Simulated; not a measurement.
Computed results, one entry a study.

```cif
data_fe3rhc
_symmetry_space_group_name_H-M 'Pm-3m'
_symmetry_Int_Tables_number 221
_cell_length_a 3.8159
_cell_length_b 3.8159
_cell_length_c 3.8159
_cell_angle_alpha 90.000
_cell_angle_beta 90.000
_cell_angle_gamma 90.000
_cell_volume 55.56
loop_
_atom_site_label
_atom_site_type_symbol
_atom_site_symmetry_multiplicity
_atom_site_Wyckoff_symbol
_atom_site_fract_x
_atom_site_fract_y
_atom_site_fract_z
_atom_site_occupancy
Rh1 Rh 1 a 0.00000 0.00000 0.00000 1
Fe1 Fe 3 c 0.50000 0.00000 0.50000 1
C1 C 1 b 0.50000 0.50000 0.50000 1
_calc_subject 'Fe3RhC, from a guessed structure to a relaxed one'
_calc_method 'DFT, PBE, plane-wave PAW, files of the set soft_1, scalar-relativistic, ferromagnetic start, cell and ions relaxed at zero pressure; PAW set soft_1'
_calc_program 'unnamed code'
_calc_settings 'cutoff 420 eV, 7×7×7 k-mesh, Fermi-Dirac occupations, smearing width 0.05 eV, collinear spin, PAW set soft 1, starting moments 0.6 3 3 3 0 μB'
_calc_cost '1 run, 15 s in all on 4 threads of Arm Neoverse V2, shared host (the runs of this entry)'
_calc_notes 'The run is spin-polarised, with a total moment of 7.07 μB a cell (absolute 7.68).'
_calc_space_group_relaxed 'Pm-3m'
_calc_conventional_cell 'a = 3.816, b = 3.816, c = 3.816 Å; α = 90.0°, β = 90.0°, γ = 90.0°'
_calc_volume_per_atom '11.11 Å³ (guess 12.08)'
_calc_total_moment '7.07 μB in the cell of 5 atoms'
```

[Logs are printed without paths, hosts, clocks, repeated set-up lines and the standing remarks that a program may print on its own settings, such as how far it seeks lower states.]

[Hosts, paths, dates, database ids (printed as entryN), source tags and the programs' standing remarks are cut or masked in the printed files.]
